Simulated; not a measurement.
**From PBE to G0W0: PtSe2/PtSe2 (aligned bilayer)**

Aim: the quasiparticle gap of PtSe2/PtSe2 (aligned bilayer), starting from PBE.

Program: an electronic-structure code. Level of theory: PBE, then G0W0 on it, plane waves, PAW. Results are calculated unless marked as measured.

## (1) Set-up

The cell holds 6 atoms: 2 Pt and 4 Se. Cell: a = 3.740 Å, b = 3.740 Å, c = 43.900 Å, α = 90.0°, β = 90.0°, γ = 120.0°. It derives from Pt1Se2. Regions: layer 1 (PtSe2), 3 atoms (1 Pt and 2 Se); layer 2 (PtSe2), 3 atoms (1 Pt and 2 Se). Vacuum lies along c.

The start is a generated structure, not a measured one. At the settings of the band run the largest force is still 0.10 eV/Å. Spin-orbit coupling is left out unless a step names it. The Coulomb interaction is cut off across the vacuum.

## (2) Relaxing the structure

A relaxation at this level of theory: leftover forces would pass straight into the levels.

This step: DFT, PBE-D3(BJ), plane waves, PAW; PAW set soft_1.

input.yaml

```yaml
crystal:
  lattice:
    - [3.74, 0.0, 0.0]
    - [-1.87, 3.2389350102, 0.0]
    - [0.0, 0.0, 43.9]
  atoms:
    - { symbol: Pt, position: [0.0, 0.0, 0.4348519362] }
    - { symbol: Se, position: [0.3333333333, 0.6666666667, 0.4646924829] }
    - { symbol: Se, position: [0.6666666667, 0.3333333333, 0.4050113895] }
    - { symbol: Pt, position: [0.3333333333, 0.6666666667, 0.5651480638] }
    - { symbol: Se, position: [0.6666666667, 0.3333333333, 0.5949886105] }
    - { symbol: Se, position: [0.0, 0.0, 0.5353075171] }
  periodic: [true, true, false]
kpoints:
  mp_grid: { grid: [6, 6, 1] }
hamiltonian:
  xc: pbe
  dispersion: d3bj
  pseudopotentials: { kind: paw, paw: { folder: soft_1 } }
scf:
  occupations: { method: fermi_dirac, width: 0.02 }
relax:
  f_tol: 0.01
  max_steps: 100
```

Run with:

```sh
> dft run input.yaml --threads 32 --pin off --max-ram 82944MiB --backend cuda --events-out ev --progress --plain --runs-dir out --devices 1 --max-vram 78GiB
```

Numbers of over 12 decimals in the logs are rounded to 6 here.

What it wrote:

```text
The last accepted step is kept in <dir> (removed where the run ends without a failure and the disk answers)
GPUs: using 1 of 1 available (devices: 1).
Engine: dft, aarch64-unknown-linux-gnu
Pseudopotentials: kind: paw
Pseudopotential: Pt, paw, valence charge 18, recommended cutoff 420 eV (normal), soft_1/Pt.paw
Pseudopotential: Se, paw, valence charge 16, recommended cutoff 420 eV (normal), soft_1/Se.paw
Functional definition: PBE
  parameter kappa = 0.804
  parameter beta = 0.066725
  exchange = pbe_x(kappa = kappa, mu = beta*pi^2/3)
  correlation = pbe_c(beta = beta)
[...]
Crystal: 6 atoms, lattice volume = 531.788 Å³
Basis set: ecut = 420 eV, 10467 PW (Γ), exchange–correlation on 50×50×600 points (8 copies of the dense FFT grid, shifted against one another)
Bands: 60, of which v1, the nominal top of the filled ones, is band 50 counted from 1 (49 counted from 0)
Symmetry: 12 space group operations
Space group: P-3m1 (ITA 164), of the structure as read, at distance tolerance 8.1e-5 Å
k-points: 7 of 36
Non-local potential: Pt, projectors of the file, l = 0: 3, l = 1: 2, l = 2: 2, l = 3: 1
Non-local potential: Se, projectors of the file, l = 0: 2, l = 1: 2, l = 2: 3, l = 3: 1
PAW form: soft (Blöchl's): semilocal exchange-correlation on the pseudo side does not see the compensation charge
PAW one-centre angular grid: Pt, 590 points (default); XC on 64 Gauss nodes
PAW one-centre angular grid: Se, 590 points (default); XC on 64 Gauss nodes
Initial density: superposition of atomic densities (neutral atoms: chi_scale 0, normalization atom)
Initial wavefunctions: pseudopotential atomic-orbital guess
[...]
Functional: x = pbe(κ = 0.804, μ = 0.219515), c = pbe(β = 0.066725)
SCF iter   1: F=—  HF=-46931.837053 eV  |F-HF|=—  |Δ(HF+E_count)|=         —  Δρ=3.91e-2  dr2=9.02e0  ethr=3.10e-3  ⟨swp⟩=13.7  Hψ=2133  notcnv=0  defer=1
preconditioner: auto → Resta (q_TF=auto, 2.065 Å⁻¹)  ε∞=2.3  [insulator: Δε(μ)=1.374 eV  Ē_g=9.371 eV  σ=0.020 eV  W_gap=1.00  n_scr=82 (ndim 8)  ℏωp=10.7 eV  f_vac=0.730  D(μ)=0.00/eV (n_scr^D=0)  ε∞_Penn≈2.3  vacuum switching on, ρ_ref=6.4e-3 e/Å³]
SCF iter   2: F=—  HF=-46931.216672 eV  |F-HF|=—  |Δ(HF+E_count)|=   6.20e-1  Δρ=2.24e-2  dr2=5.24e0  ethr=3.10e-3  ⟨swp⟩=4.1  Hψ=1030  notcnv=0  defer=42
[...]
SCF iter   9: F=-46930.222384 eV  HF=-46930.222385 eV  |F-HF|=1.06e-6  |Δ(HF+E_count)|=   1.81e-6  Δρ=8.98e-6  dr2=1.44e-6  ethr=2.50e-9  ⟨swp⟩=5.9  Hψ=2083  notcnv=0
SCF 1 converged in 9 iterations: F = -46930.222384 eV  dr2 = 1.44e-6
  greatest PAW one-centre occupation: 1.000 electrons in one spin orbital (limit 2), on the Pt atom at site 3 (counted from 0), in its partial waves of l = 0
relax step   1: F+E_penalty+E_count = -46930.22238375 eV  Δ(F+E_penalty+E_count) = +0.000e0 eV  max|allowed force component| = 7.596e-2 eV/Å  Δτ_max = 0.0000 Å  (9 SCF iters, dr2 threshold 2.50e-6 eV, accepted)
[...]
relax step   2: F+E_penalty+E_count = -46930.21927949 eV  Δ(F+E_penalty+E_count) = +3.104e-3 eV  max|allowed force component| = 9.570e-2 eV/Å  Δτ_max = 0.1919 Å  (9 SCF iters, dr2 threshold 3.61e-7 eV, rejected (line search))
[...]
relax step   3: F+E_penalty+E_count = -46930.22944971 eV  Δ(F+E_penalty+E_count) = -7.066e-3 eV  max|allowed force component| = 1.240e-1 eV/Å  Δτ_max = 0.0785 Å  (10 SCF iters, accepted)
[...]
relax step   4: F+E_penalty+E_count = -46930.23152164 eV  Δ(F+E_penalty+E_count) = -2.072e-3 eV  max|allowed force component| = 3.399e-2 eV/Å  Δτ_max = 0.0313 Å  (7 SCF iters, dr2 threshold 9.60e-7 eV, accepted)
[...]
relax step   5: F+E_penalty+E_count = -46930.23163393 eV  Δ(F+E_penalty+E_count) = -1.123e-4 eV  max|allowed force component| = 1.772e-3 eV/Å  Δτ_max = 0.0027 Å  (6 SCF iters, accepted)
SCF converged after 6 iterations
Free energy (F): -46930.231634 eV
Harris-Foulkes:  -46930.231634 eV  (|F-HF|=5.96e-9)
Internal energy: -46930.231634 eV  (E = F + TS)
E sigma→0 (E₀):  -46930.231634 eV
Fermi energy:    -4.754515 eV
--- Per-component energies (eV) ---
  E_band       = -3697.105966
  E_kinetic    = 1632.645923
  E_local      = -578292.418196  (includes V_loc(G=0)·N_el)
  E_nonlocal   = -1008.859492
  E_hartree    = 288132.441690
  E_xc         = -804.279665
  E_vxc        = -903.229607  (∫ρ·V_xc dr)
  E_paw        = -27488.958506  (= ΣΔE_a)
  E_vpaw       = -1390.128339  (= ΣTr[D̂ρ^β])
  E_aug_tail   = 0.000740  (compensation charges beyond the density's cutoff)
  E_ewald      = 270901.347636
  E_disp       = -2.151764  (pairwise vdW)
  E_smearing   = -0.000000  (= −TS)
  E_closure    = -0.000000  (closes the sum)
  Σ components = -46930.231634   (vs F -46930.231634, Δ=0.00e0)
--- Forces (eV/Å), atoms counted from 1 ---
  atom   1  Pt     0.00000000    -0.00000000    -0.00091931
  atom   2  Se     0.00000000    -0.00000000    -0.00098915
  atom   3  Se     0.00000000     0.00000000     0.00177170
  atom   4  Pt     0.00000000     0.00000000     0.00091931
  atom   5  Se     0.00000000    -0.00000000    -0.00177170
  atom   6  Se    -0.00000000     0.00000000     0.00098915
  max |Σ_I F_I| component: 4.34e-19 eV/Å
--- Relaxed structure (5 steps of the walk, 4 accepted, 0 SCFs on fresh bases) ---
  F+E_penalty+E_count = -46930.23163393 eV   max|allowed force component| = 1.772e-3 eV/Å
  cell:  # Å, volume = 531.7878 Å³
    - [3.740000, 0.0, 0.0]
    - [-1.870000, 3.238935, 0.0]
    - [0.0, 0.0, 43.9]
  atoms:
    - { symbol: Pt, position: [3.3859247352747992e-18, 0, 0.437102] }
    - { symbol: Se, position: [0.333333, 0.666667, 0.466739] }
    - { symbol: Se, position: [0.666667, 0.333333, 0.407269] }
    - { symbol: Pt, position: [0.333333, 0.666667, 0.562898] }
    - { symbol: Se, position: [0.666667, 0.333333, 0.592731] }
    - { symbol: Se, position: [-3.080045167722716e-18, 0, 0.533261] }
```

Elapsed: 2.4 s, on 1 × NVIDIA GB200 (shared by 2 runs) with 32 threads of Arm Neoverse V2, shared host; peak memory 1.1 GiB; 9.9 s of CPU time.

Relaxation path:

```tsv
step	energy less that of the first step (eV)	largest force component (eV/Å)
1	0.0000	0.0760
2	0.0031	0.0957
3	-0.0071	0.1240
4	-0.0091	0.0340
5	-0.0093	0.0018
```

Relaxation step 2 was tried and not accepted.

The run keeps the 12 symmetry operations that it works with, so distortions that break them were not tested.

The atoms that moved most (Å):

```tsv
atom	dx	dy	dz	length
Se5	0.000	0.000	-0.099	0.099
Se3	0.000	0.000	0.099	0.099
Pt1	0.000	0.000	0.099	0.099
Pt4	0.000	0.000	-0.099	0.099
Se6	0.000	0.000	-0.090	0.090
Se2	0.000	0.000	0.090	0.090
```

The relaxed structure:

```cif
data_structure
_symmetry_space_group_name_H-M 'P 1'
_symmetry_Int_Tables_number 1
_cell_length_a 3.7400
_cell_length_b 3.7400
_cell_length_c 43.9000
_cell_angle_alpha 90.000
_cell_angle_beta 90.000
_cell_angle_gamma 120.000
_cell_volume 531.79
loop_
_atom_site_label
_atom_site_type_symbol
_atom_site_fract_x
_atom_site_fract_y
_atom_site_fract_z
_atom_site_occupancy
Pt1 Pt 0.00000 0.00000 0.43710 1
Se2 Se 0.33333 0.66667 0.46674 1
Se3 Se 0.66667 0.33333 0.40727 1
Pt4 Pt 0.33333 0.66667 0.56290 1
Se5 Se 0.66667 0.33333 0.59273 1
Se6 Se 0.00000 0.00000 0.53326 1
```

## (3) Bands along the symmetry lines

Levels along a band path, at the cheap level, show where the edges lie and whether the meshes to come will hold them.

This step: DFT, PBE, plane waves, PAW; PAW set soft_1.

The cell differs from the one that the last finished run ended in (c 43.900 → 39.500 Å).

input.yaml

```yaml
crystal:
  lattice:
    - [3.74, 0.0, 0.0]
    - [-1.87, 3.2389350102, 0.0]
    - [0.0, 0.0, 39.5]
  atoms:
    - { symbol: Pt, position: [0.0, 0.0, 0.4300956978] }
    - { symbol: Se, position: [0.3333333333, 0.6666666667, 0.4630343396] }
    - { symbol: Se, position: [0.6666666667, 0.3333333333, 0.3969395353] }
    - { symbol: Pt, position: [0.3333333333, 0.6666666667, 0.5699043022] }
    - { symbol: Se, position: [0.6666666667, 0.3333333333, 0.6030604647] }
    - { symbol: Se, position: [0.0, 0.0, 0.5369656604] }
  periodic: [true, true, false]
kpoints:
  mp_grid: { grid: [6, 6, 1] }
  band_path:
    path:
      - [0, 0, 0]
      - [0.5, 0, 0]
      - [0.3333333333333, 0.3333333333333, 0]
      - [0, 0, 0]
    npoints: 10
hamiltonian:
  xc: pbe
  pseudopotentials: { kind: paw, paw: { folder: soft_1 } }
scf:
  occupations: { method: fermi_dirac, width: 0.02 }
  n_extra_bands: 6
output:
  eigenvalues: true
  forces: true
  stress: true
```

What it wrote:

```text
[...]
GPUs: using 1 of 1 available (devices: 1).
[...]
device memory: the entry about to start is reckoned to put 12.8 GiB on a device that reports 166.1 GiB free (of which the cap on the GPU budget leaves the run 78.0 GiB)
GPU FFT provider: cuFFT
GPU libraries: cuBLAS 13.8.1, cuFFT 12.4.0, cuSOLVER 12.3.2
GPU matrix products: emulated (plane waves: as basis.precision tells), large ones in fixed point in workspaces of 1.00 GiB
Crystal: 6 atoms, lattice volume = 478.488 Å³
Basis set: ecut = 420 eV, 9409 PW (Γ), exchange–correlation on 50×50×540 points (8 copies of the dense FFT grid, shifted against one another)
Bands: 56, of which v1, the nominal top of the filled ones, is band 50 counted from 1 (49 counted from 0)
Symmetry: 12 space group operations
[...]
k-points: 7 of 36
[...]
GPU buffer pool allocated for 168750 grid points (all kernels)
GPU transforms: local potential and band sums: pruned to the plane-wave sphere, on 25×25×270
[...]
SCF iter   1: F=—  HF=-46929.683172 eV  |F-HF|=—  |Δ(HF+E_count)|=         —  Δρ=4.11e-2  dr2=8.93e0  ethr=3.10e-3  ⟨swp⟩=12.6  Hψ=2057  notcnv=0
[...]
SCF iter  11: F=-46928.079859 eV  HF=-46928.079859 eV  |F-HF|=1.69e-8  |Δ(HF+E_count)|=   2.79e-8  Δρ=9.17e-7  dr2=2.42e-8  ethr=1.00e-10  ⟨swp⟩=16.3  Hψ=2259  notcnv=0
SCF 1 converged in 11 iterations: F = -46928.079859 eV  dr2 = 2.42e-8
[...]
NSCF: frozen V_eff on 31 k-points, pencils in batches of 32, up to order 248
SCF converged after 11 iterations
Free energy (F): -46928.079859 eV
[...]
Internal energy: -46928.079859 eV  (E = F + TS)
E sigma→0 (E₀):  -46928.079859 eV
Fermi energy:    -4.754506 eV
[...]
--- Forces (eV/Å), atoms counted from 1 ---
  atom   1  Pt    -0.00000000    -0.00000000    -0.08447922
  atom   2  Se    -0.00000000    -0.00000000    -0.04788098
  atom   3  Se    -0.00000000     0.00000000    -0.09640960
  atom   4  Pt     0.00000000     0.00000000     0.08447922
  atom   5  Se     0.00000000    -0.00000000     0.09640960
  atom   6  Se     0.00000000     0.00000000     0.04788098
  max |Σ_I F_I| component: 3.47e-17 eV/Å
--- 2D stress c σ (N/m, compression-positive) ---
        1.409507      -0.000000       0.000000
        0.000000       1.409507       0.000000
        0.000000       0.000000       0.000000
  P = ½ c Tr σ = 1.4095 N/m
--- Band table (eV; the first three rows and the last of 7) ---
  k-point 0: bands = [... 46 lower, -5.8351, -5.6923, -5.6923, -5.4865, -2.8479, -2.8479, -2.7215, -2.7215, ... 2 higher]
  k-point 1: bands = [... 46 lower, -5.9167, -5.8768, -5.7514, -5.2336, -4.1251, -3.8310, -3.1991, -2.9891, ... 2 higher]
  k-point 2: bands = [... 46 lower, -6.6732, -6.5181, -6.4630, -6.0715, -4.2027, -3.5031, -3.2926, -2.9841, ... 2 higher]
  k-point 6: bands = [... 46 lower, -6.7430, -6.6489, -6.6376, -6.6376, -4.2961, -3.9353, -3.9353, -3.5709, ... 2 higher]
```

The job ended after 1.7 s (1 × NVIDIA GB200 (shared by 2 runs) with 32 threads; peak memory 1.1 GiB; 4.7 s of CPU time).

The column dr2 measures how far the density is from self-consistency, as an energy; F and HF (Harris–Foulkes) agree once it is small.

This step gave:

| Quantity | Value |
| --- | --- |
| filled bands | 50 |
| gap | 0.6317 eV |
| valence top at | k = (0.067, 0.067, 0.000) |
| conduction bottom at | k = (0.250, 0.000, 0.000) |
| least direct gap | 1.071 eV |
| cell height | 39.5 Å |
| thickness between outer atoms | 8.142 Å |
| ionisation potential (top face) | 5.145 eV |
| electron affinity (top face) | 4.513 eV |

The gap is indirect, with the least direct gap 0.44 eV higher.

The electronic bands at the labelled points (eV, zero at the top of the highest nominally filled band):

```tsv
point	band 47	band 48	band 49	band 50	band 51	band 52	band 53	band 54
Γ	-0.69	-0.55	-0.55	-0.34	2.30	2.30	2.42	2.42
halfway	-1.05	-0.92	-0.89	-0.58	0.63	1.33	1.83	2.09
M	-2.49	-2.33	-2.18	-1.70	1.55	1.94	2.09	2.30
halfway	-1.92	-1.61	-1.59	-1.45	1.12	1.31	1.75	1.85
K	-1.60	-1.50	-1.49	-1.49	0.85	1.21	1.21	1.57
halfway	-1.41	-1.13	-0.68	-0.50	0.98	1.09	1.36	1.75
Γ	-0.69	-0.55	-0.55	-0.34	2.30	2.30	2.42	2.42
```

[end of part 1 of 2]

[Paths, hosts, dates, memory and timing lines, banners, echoed tables and standing remarks are left out of the program output.]

[Logs are printed without paths, hosts, clocks, repeated set-up lines and the standing remarks that a program may print on its own settings, such as how far it seeks lower states.]

[Runs of the session that timed out or met a known fault of the program may be left out.]

[Cells called generated may have been cut or substituted from an entry of the Crystallography Open Database or the Materials Project.]

[Hosts, paths, dates, database ids (printed as entryN), source tags and the programs' standing remarks are cut or masked in the printed files.]
